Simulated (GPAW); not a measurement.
Two runs on MoS2 (2H monolayer).

The cell holds 3 atoms: 1 Mo and 2 S. Cell: a = 3.183 Å, b = 3.183 Å, c = 14.400 Å, α = 90.0°, β = 90.0°, γ = 120.0°. Vacuum lies along c.

```xyz
3
Lattice="3.1826 0.0000 0.0000 -1.5913 2.7562 0.0000 0.0000 0.0000 14.4000" Properties=species:S:1:pos:R:3
Mo    0.0000    1.8375    7.2000
S     1.5913    0.9187    8.7634
S     1.5913    0.9187    5.6366
```

The structure was relaxed with PBE. The runs that relaxed it are not among those shown.

The first (GPAW, one-shot HSE06 on PBE, PAW, 9×9×1 mesh, static) moved the gap on the mesh from 1.65 eV to 2.17 eV.

Q: What gap does the second give (GPAW, one-shot PBE0 on PBE, PAW, 9×9×1 mesh, static)?

2.81 eV, that is +0.64 eV from the first. A hybrid holds a fixed share of exchange, and no screening is computed.

Wall times in the study that this comes from, which may hold more runs than are used here (GPAW, MoS2, 3 atoms, cutoff 450 eV), all on 8 MPI ranks of Intel Xeon Platinum 8375C at 2.90GHz (Ice Lake), shared host:

| run | level | k-mesh | wall time |
| --- | --- | --- | --- |
| SCF | PBE | 12×12×1 | 12 s |
| hybrid levels | HSE06 on PBE | 9×9×1 | 8.1 s |
| hybrid levels | PBE0 on PBE | 9×9×1 | 7.3 s |

Each time is that of one step. Some steps read the files of earlier runs, which need not all be listed here.

[Paths, hosts, dates, memory and timing lines, banners, echoed tables and standing remarks are left out of the program output.]

[Logs are printed without paths, hosts, clocks, repeated set-up lines and the standing remarks that a program may print on its own settings, such as how far it seeks lower states.]

[Runs of the session that timed out or met a known fault of the program may be left out.]

[Hosts, paths, dates, database ids (printed as entryN), source tags and the programs' standing remarks are cut or masked in the printed files.]
